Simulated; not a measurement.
**Sr5Ca3Si16 (Sr on 62 % of the Ca sites, one arrangement): spectral function in the small cell's zone**

Aim: the bands of Sr5Ca3Si16 (Sr on 62 % of the Ca sites, one arrangement) unfolded onto the small cell's zone, to see what the second element does to them.

Calculated with an electronic-structure code; DFT, PBE, plane-wave PAW, default files, scalar-relativistic, in the first sound run; inputs show where later runs differ.

The structure was built from a prototype and need not be the compound's stable phase.

### Step 1. Set-up

Symmetry: C2, No. 5, monoclinic system. Conventional cell: a = 15.047 Å, b = 12.344 Å, c = 6.172 Å, α = 90.00°, β = 114.22°, γ = 90.00°. Nearest to Ca lie 12 Si at 3.15 to 3.30 Å. Sr has 12 Si at 3.15 to 3.30 Å nearest. Nearest to Sr lie 12 Si at 3.15 to 3.30 Å. Ca has 12 Si at 3.15 to 3.30 Å nearest. Sr has 12 Si at 3.15 to 3.30 Å nearest. It derives from CaSi2. How the cell was made: substitutional alloy; site: Ca; solute: Sr; fraction 0.625; sites picked by the rule 'random', which a small cell need not show; lattice typed at the start. Farther neighbours are not listed.

### Step 2. Relaxation

Atoms near a foreign or missing neighbour move off the ideal sites, so they are relaxed first.

The input, input.yaml:

```yaml
crystal:
  lattice:
    - [4.3643890375, 4.3643890375, 0.0]
    - [2.1821945188, -6.5465835563, 6.8611965498]
    - [6.5465835563, -2.1821945188, -6.8611965498]
  atoms:
    - { symbol: Ca, position: [0.0, 0.5, 0.5] }
    - { symbol: Sr, position: [0.5, 0.75, 0.75] }
    - { symbol: Ca, position: [0.0, 0.0, 0.0] }
    - { symbol: Sr, position: [0.5, 0.25, 0.25] }
    - { symbol: Sr, position: [0.5, 0.625, 0.125] }
    - { symbol: Sr, position: [0.0, 0.875, 0.375] }
    - { symbol: Ca, position: [0.5, 0.125, 0.625] }
    - { symbol: Sr, position: [0.0, 0.375, 0.875] }
    - { symbol: Si, position: [0.41546271, 0.91546271, 0.08453729] }
    - { symbol: Si, position: [0.91546271, 0.16546271, 0.33453729] }
    - { symbol: Si, position: [0.41546271, 0.41546271, 0.58453729] }
    - { symbol: Si, position: [0.91546271, 0.66546271, 0.83453729] }
    - { symbol: Si, position: [0.41546271, 0.79046271, 0.45953729] }
    - { symbol: Si, position: [0.91546271, 0.04046271, 0.70953729] }
    - { symbol: Si, position: [0.41546271, 0.29046271, 0.95953729] }
    - { symbol: Si, position: [0.91546271, 0.54046271, 0.20953729] }
    - { symbol: Si, position: [0.58453729, 0.08453729, 0.91546271] }
    - { symbol: Si, position: [0.08453729, 0.33453729, 0.16546271] }
    - { symbol: Si, position: [0.58453729, 0.58453729, 0.41546271] }
    - { symbol: Si, position: [0.08453729, 0.83453729, 0.66546271] }
    - { symbol: Si, position: [0.58453729, 0.95953729, 0.29046271] }
    - { symbol: Si, position: [0.08453729, 0.20953729, 0.54046271] }
    - { symbol: Si, position: [0.58453729, 0.45953729, 0.79046271] }
    - { symbol: Si, position: [0.08453729, 0.70953729, 0.04046271] }
kpoints:
  mp_grid: { grid: [6, 4, 4] }
scf:
  occupations: { method: fermi_dirac, width: 0.05 }
  n_extra_bands: 25
hamiltonian:
  xc: pbe
  pseudopotentials: { kind: paw }
output:
  forces: true
relax:
  f_tol: 0.04
  max_steps: 40
```

On the command line:

```console
dft run input.yaml --threads 8 --pin off --max-ram 12288MiB --backend cpu --events-out ev --progress --plain --runs-dir out
```

Numbers of over 12 decimals in the logs are rounded to 6 here.

Log:

```text
scf.n_extra_bands = 25 over 72 filled bands (N_el = 144.0): the run solves 97 bands
Engine: dft, x86_64-unknown-linux-gnu
Pseudopotentials: kind: paw
Pseudopotential: Ca, paw, valence charge 10, recommended cutoff 420 eV (normal), Ca.paw
Pseudopotential: Sr, paw, valence charge 10, recommended cutoff 420 eV (normal), Sr.paw
Pseudopotential: Si, paw, valence charge 4, recommended cutoff 420 eV (normal), Si.paw
Functional definition: PBE
  parameter kappa = 0.804
  parameter beta = 0.066725
  exchange = pbe_x(kappa = kappa, mu = beta*pi^2/3)
  correlation = pbe_c(beta = beta)
Crystal: 24 atoms, lattice volume = 522.765 Å³
Basis set: ecut = 420 eV, 10173 PW (Γ), exchange–correlation on 90×144×144 points (8 copies of the dense FFT grid, shifted against one another)
Bands: 97, of which v1, the nominal top of the filled ones, is band 72 counted from 1 (71 counted from 0)
Symmetry: 2 space group operations
Space group: C2 (ITA 5), of the structure as read, at distance tolerance 8.1e-5 Å
k-points: 34 of 96 (time reversal used)
Non-local potential: Ca, projectors of the file, l = 0: 3, l = 1: 2, l = 2: 2
Non-local potential: Sr, projectors of the file, l = 0: 3, l = 1: 2, l = 2: 2
Non-local potential: Si, projectors of the file, l = 0: 2, l = 1: 2, l = 2: 2
PAW form: soft (Blöchl's): semilocal exchange-correlation on the pseudo side does not see the compensation charge
PAW one-centre angular grid: Ca, 110 points (default); XC on 64 Gauss nodes
PAW one-centre angular grid: Sr, 110 points (default); XC on 64 Gauss nodes
PAW one-centre angular grid: Si, 110 points (default); XC on 64 Gauss nodes
Initial density: superposition of atomic densities (neutral atoms: chi_scale 0, normalization atom), corrected by the library's trained network
Initial wavefunctions: pseudopotential atomic-orbital guess
Functional: x = pbe(κ = 0.804, μ = 0.219515), c = pbe(β = 0.066725)
SCF iter   1: F=—  HF=-33353.280831 eV  |F-HF|=—  |Δ(HF+E_count)|=         —  Δρ=1.88e-3  dr2=3.01e-2  ethr=1.77e-3  ⟨swp⟩=9.9  Hψ=18191  notcnv=0  defer=174
preconditioner: auto → Kerker (q_TF=auto, 2.201 Å⁻¹)  [metal: Δε(μ)=0.015 eV  Ē_g=6.757 eV  σ=0.050 eV  W_gap=0.07  n_scr=98 (ndim 8)  ℏωp=14.5 eV  f_vac=0.000  D(μ)=8.40/eV (n_scr^D=44)]
SCF iter   2: F=—  HF=-33353.283975 eV  |F-HF|=—  |Δ(HF+E_count)|=   3.14e-3  Δρ=1.21e-3  dr2=1.56e-2  ethr=2.09e-5  ⟨swp⟩=2.4  Hψ=6219  notcnv=0  defer=271
SCF iter   3: F=—  HF=-33353.280892 eV  |F-HF|=—  |Δ(HF+E_count)|=   3.08e-3  Δρ=2.15e-4  dr2=2.79e-4  ethr=1.09e-5  ⟨swp⟩=2.0  Hψ=4282  notcnv=0  defer=271
SCF iter   4: F=—  HF=-33353.280928 eV  |F-HF|=—  |Δ(HF+E_count)|=   3.53e-5  Δρ=1.00e-4  dr2=6.07e-5  ethr=1.93e-7  ⟨swp⟩=2.8  Hψ=5009  notcnv=0  defer=271
iter 5 did not close the SCF: its close was put off for the readings that it lacked (scf_convergence_deferred on its scf_iter line)
SCF iter   5: F=-33353.280938 eV  HF=-33353.280938 eV  |F-HF|=8.54e-7  |Δ(HF+E_count)|=   1.06e-5  Δρ=1.41e-5  dr2=2.32e-6  ethr=4.22e-8  ⟨swp⟩=2.2  Hψ=3953  notcnv=0  defer=271
SCF iter   6: F=-33353.280938 eV  HF=-33353.280938 eV  |F-HF|=1.06e-7  |Δ(HF+E_count)|=   1.67e-7  Δρ=4.09e-6  dr2=2.15e-7  ethr=1.61e-9  ⟨swp⟩=1.7  Hψ=8804  notcnv=0
SCF 1 converged in 6 iterations: F = -33353.280938 eV  dr2 = 2.15e-7
  greatest PAW one-centre occupation: 0.995 electrons in one spin orbital (limit 2), on the Ca atom at site 2 (counted from 0), in its partial waves of l = 0
relax step   1: F+E_penalty+E_count = -33353.28093816 eV  Δ(F+E_penalty+E_count) = +0.000e0 eV  max|allowed force component| = 2.079e-1 eV/Å  Δτ_max = 0.0000 Å  (6 SCF iters, dr2 threshold 4.00e-5 eV, accepted)
Initial density: handed on by an earlier stage of this run
Initial wavefunctions: those handed on with the density
iter 1 solved again at ethr=1.81e-5 eV; its pass at ethr=3.10e-3 eV (dr2=2.61e-2 eV) is discarded
SCF iter   1: F=—  HF=-33353.325196 eV  |F-HF|=—  |Δ(HF+E_count)|=         —  Δρ=1.20e-3  dr2=2.75e-2  ethr=1.81e-5  ⟨swp⟩=2.0  Hψ=9934  notcnv=0  defer=411
preconditioner: auto → Kerker (q_TF=auto, 2.201 Å⁻¹)  [metal: Δε(μ)=0.019 eV  Ē_g=6.770 eV  σ=0.050 eV  W_gap=0.09  n_scr=98 (ndim 8)  ℏωp=14.5 eV  f_vac=0.000  D(μ)=8.34/eV (n_scr^D=44)]
SCF iter   2: F=—  HF=-33353.323061 eV  |F-HF|=—  |Δ(HF+E_count)|=   2.13e-3  Δρ=7.45e-4  dr2=1.13e-2  ethr=1.81e-5  ⟨swp⟩=1.0  Hψ=2887  notcnv=0  defer=411
SCF iter   3: F=—  HF=-33353.321527 eV  |F-HF|=—  |Δ(HF+E_count)|=   1.53e-3  Δρ=1.27e-4  dr2=2.10e-4  ethr=7.84e-6  ⟨swp⟩=2.0  Hψ=3547  notcnv=0  defer=411
SCF iter   4: F=—  HF=-33353.321786 eV  |F-HF|=—  |Δ(HF+E_count)|=   2.59e-4  Δρ=3.86e-5  dr2=1.65e-5  ethr=1.46e-7  ⟨swp⟩=2.6  Hψ=4871  notcnv=0  defer=411
SCF iter   5: F=-33353.321785 eV  HF=-33353.321786 eV  |F-HF|=3.91e-7  |Δ(HF+E_count)|=   9.08e-7  Δρ=1.17e-5  dr2=9.46e-7  ethr=1.88e-9  ⟨swp⟩=5.0  Hψ=11453  notcnv=0
SCF 2 converged in 5 iterations: F = -33353.321785 eV  dr2 = 9.46e-7
relax step   2: F+E_penalty+E_count = -33353.32178518 eV  Δ(F+E_penalty+E_count) = -4.085e-2 eV  max|allowed force component| = 6.045e-2 eV/Å  Δτ_max = 0.0566 Å  (5 SCF iters, dr2 threshold 2.70e-6 eV, accepted)
SCF iter   1: F=—  HF=-33353.326731 eV  |F-HF|=—  |Δ(HF+E_count)|=         —  Δρ=6.41e-4  dr2=1.21e-2  ethr=2.59e-5  ⟨swp⟩=3.7  Hψ=6841  notcnv=0  defer=411
preconditioner: auto → Kerker (q_TF=auto, 2.201 Å⁻¹)  [metal: Δε(μ)=0.018 eV  Ē_g=6.772 eV  σ=0.050 eV  W_gap=0.09  n_scr=98 (ndim 8)  ℏωp=14.5 eV  f_vac=0.000  D(μ)=8.26/eV (n_scr^D=44)]
SCF iter   2: F=—  HF=-33353.325588 eV  |F-HF|=—  |Δ(HF+E_count)|=   1.14e-3  Δρ=3.69e-4  dr2=4.32e-3  ethr=8.40e-6  ⟨swp⟩=1.0  Hψ=3808  notcnv=0  defer=411
SCF iter   3: F=—  HF=-33353.324922 eV  |F-HF|=—  |Δ(HF+E_count)|=   6.66e-4  Δρ=7.51e-5  dr2=1.04e-4  ethr=3.00e-6  ⟨swp⟩=2.0  Hψ=3392  notcnv=0  defer=411
SCF iter   4: F=—  HF=-33353.324897 eV  |F-HF|=—  |Δ(HF+E_count)|=   2.58e-5  Δρ=2.43e-5  dr2=4.91e-6  ethr=7.24e-8  ⟨swp⟩=2.0  Hψ=4570  notcnv=0  defer=411
SCF iter   5: F=—  HF=-33353.325158 eV  |F-HF|=—  |Δ(HF+E_count)|=   2.61e-4  Δρ=6.76e-6  dr2=2.69e-7  ethr=3.41e-9  ⟨swp⟩=2.0  Hψ=5106  notcnv=0  defer=411
SCF iter   6: F=-33353.325158 eV  HF=-33353.325158 eV  |F-HF|=8.34e-9  |Δ(HF+E_count)|=   3.03e-8  Δρ=2.05e-6  dr2=3.66e-8  ethr=6.94e-11  ⟨swp⟩=5.0  Hψ=10825  notcnv=0
SCF 3 converged in 6 iterations: F = -33353.325158 eV  dr2 = 3.66e-8
relax step   3: F+E_penalty+E_count = -33353.32515783 eV  Δ(F+E_penalty+E_count) = -3.373e-3 eV  max|allowed force component| = 3.920e-2 eV/Å  Δτ_max = 0.0186 Å  (6 SCF iters, accepted)
SCF converged after 6 iterations
Free energy (F): -33353.325158 eV
Harris-Foulkes:  -33353.325158 eV  (|F-HF|=8.34e-9)
Internal energy: -33353.258131 eV  (E = F + TS)
E sigma→0 (E₀):  -33353.291645 eV
Entropy (-TS):   -0.067026 eV (-2.793 meV/atom)
Fermi energy:    8.310379 eV
--- Per-component energies (eV) ---
  E_band       = -665.138434
  E_kinetic    = 2715.436893
  E_local      = -5691.291745  (includes V_loc(G=0)·N_el)
  E_nonlocal   = 1610.146863
  E_hartree    = 1608.056490
  E_xc         = -2168.969477
  E_vxc        = -2082.492729  (∫ρ·V_xc dr)
  E_paw        = -24249.676378  (= ΣΔE_a)
  E_vpaw       = -433.050472  (= ΣTr[D̂ρ^β])
  E_aug_tail   = 0.000077  (compensation charges beyond the density's cutoff)
  E_ewald      = -7176.960854
  E_smearing   = -0.067026  (= −TS)
  E_closure    = -0.000000  (closes the sum)
  Σ components = -33353.325158   (vs F -33353.325158, Δ=0.00e0)
--- Forces (eV/Å), atoms counted from 1 ---
  atom   1  Ca     0.00220728     0.00096557    -0.00632666
  atom   2  Sr     0.00157443     0.00164860     0.03920472
  atom   3  Ca    -0.00096557    -0.00220728     0.00632666
  atom   4  Sr    -0.00164860    -0.00157443    -0.03920472
  atom   5  Sr     0.00266451    -0.00266451     0.00000000
  atom   6  Sr     0.01314291    -0.01314291     0.00000000
  atom   7  Ca    -0.00478831     0.00478831     0.00000000
  atom   8  Sr    -0.01437931     0.01437931     0.00000000
  atom   9  Si     0.00151203    -0.00510961    -0.00249809
  atom  10  Si     0.00173107    -0.00271504    -0.00866448
  atom  11  Si    -0.00072518    -0.00532579    -0.01035872
  atom  12  Si     0.00044236     0.00020968     0.00308080
  atom  13  Si    -0.00411589    -0.01968409    -0.00754020
  atom  14  Si    -0.01011992     0.00444794    -0.01233649
  atom  15  Si     0.00832380     0.02039937     0.00368681
  atom  16  Si    -0.00494769    -0.00230167     0.00085968
  atom  17  Si     0.00532579     0.00072518     0.01035872
  atom  18  Si    -0.00020968    -0.00044236    -0.00308080
  atom  19  Si     0.00510961    -0.00151203     0.00249809
  atom  20  Si     0.00271504    -0.00173107     0.00866448
  atom  21  Si     0.01968409     0.00411589     0.00754020
  atom  22  Si    -0.00444794     0.01011992     0.01233649
  atom  23  Si    -0.02039937    -0.00832380    -0.00368681
  atom  24  Si     0.00230167     0.00494769    -0.00085968
  max |Σ_I F_I| component: 1.29e-5 eV/Å
--- Relaxed structure (3 steps of the walk, 3 accepted, 0 SCFs on fresh bases) ---
  F+E_penalty+E_count = -33353.32515783 eV   max|allowed force component| = 3.920e-2 eV/Å
  atoms:
    - { symbol: Ca, position: [0.00252628, 0.500572, 0.499941] }
    - { symbol: Sr, position: [0.501957, 0.748863, 0.750248] }
    - { symbol: Ca, position: [-0.00252628, -5.904755942326759e-5, 0.000571676] }
    - { symbol: Sr, position: [0.498043, 0.250248, 0.248863] }
    - { symbol: Sr, position: [0.5, 0.624183, 0.124183] }
    - { symbol: Sr, position: [-5.551115123125783e-17, 0.876144, 0.376144] }
    - { symbol: Ca, position: [0.5, 0.124650, 0.624650] }
    - { symbol: Sr, position: [5.551115123125783e-17, 0.375437, 0.875437] }
    - { symbol: Si, position: [0.415291, 0.916715, 0.083485] }
    - { symbol: Si, position: [0.908658, 0.167523, 0.338667] }
    - { symbol: Si, position: [0.419506, 0.411964, 0.582811] }
    - { symbol: Si, position: [0.917610, 0.666530, 0.833283] }
    - { symbol: Si, position: [0.413481, 0.789501, 0.459540] }
    - { symbol: Si, position: [0.919030, 0.042775, 0.712252] }
    - { symbol: Si, position: [0.408081, 0.285124, 0.955125] }
    - { symbol: Si, position: [0.918360, 0.542132, 0.212534] }
    - { symbol: Si, position: [0.580494, 0.082811, 0.911964] }
    - { symbol: Si, position: [0.082390, 0.333283, 0.166530] }
    - { symbol: Si, position: [0.584709, 0.583485, 0.416715] }
    - { symbol: Si, position: [0.091342, 0.838667, 0.667523] }
    - { symbol: Si, position: [0.586519, 0.959540, 0.289501] }
    - { symbol: Si, position: [0.080970, 0.212252, 0.542775] }
    - { symbol: Si, position: [0.591919, 0.455125, 0.785124] }
    - { symbol: Si, position: [0.081640, 0.712534, 0.042132] }
```

The job ended after 30 s (8 threads of INTEL XEON PLATINUM 8581C at 2.30GHz (Emerald Rapids), shared host; peak memory 2.8 GiB).

The steps of the relaxation:

| step | energy less that of the first step (eV) | largest force component (eV/Å) |
| --- | --- | --- |
| 1 | 0.0000 | 0.2079 |
| 2 | -0.0408 | 0.0604 |
| 3 | -0.0442 | 0.0392 |

Forces are held to the 2 operations that the run works with; a distortion that breaks them can't arise in this run.

The atoms that moved most (Å):

| atom | dx | dy | dz | length |
| --- | --- | --- | --- | --- |
| Si23 | -0.012 | 0.073 | 0.006 | 0.074 |
| Si15 | -0.073 | 0.012 | -0.006 | 0.074 |
| Si20 | 0.052 | -0.002 | 0.014 | 0.054 |
| Si10 | 0.002 | -0.052 | -0.014 | 0.054 |
| Si11 | -0.001 | 0.044 | -0.012 | 0.046 |
| Si17 | -0.044 | 0.001 | 0.012 | 0.046 |
| Si14 | 0.038 | -0.005 | -0.003 | 0.039 |
| Si22 | 0.005 | -0.038 | 0.003 | 0.039 |

This step gave:

| Item | Value |
| --- | --- |
| free energy | -33353.3252 eV |
| energy at zero smearing | -33353.2916 eV |
| smearing term TS | 0.06703 eV |
| Fermi energy | 8.310 eV |
| symmetry operations | 2 |

The relaxation ends 1.8 meV an atom lower, with a largest force component of 0.039 eV/Å.

(Part 1 of 3 ends here.)

[Logs are printed without paths, hosts, clocks, repeated set-up lines and the standing remarks that a program may print on its own settings, such as how far it seeks lower states.]

[Hosts, paths, dates, database ids (printed as entryN), source tags and the programs' standing remarks are cut or masked in the printed files.]

[Maps of the electrostatic potential energy from the program leave out the sawtooth potential of an applied field or a dipole correction, so their vacuum need not be flat; work functions include it.]
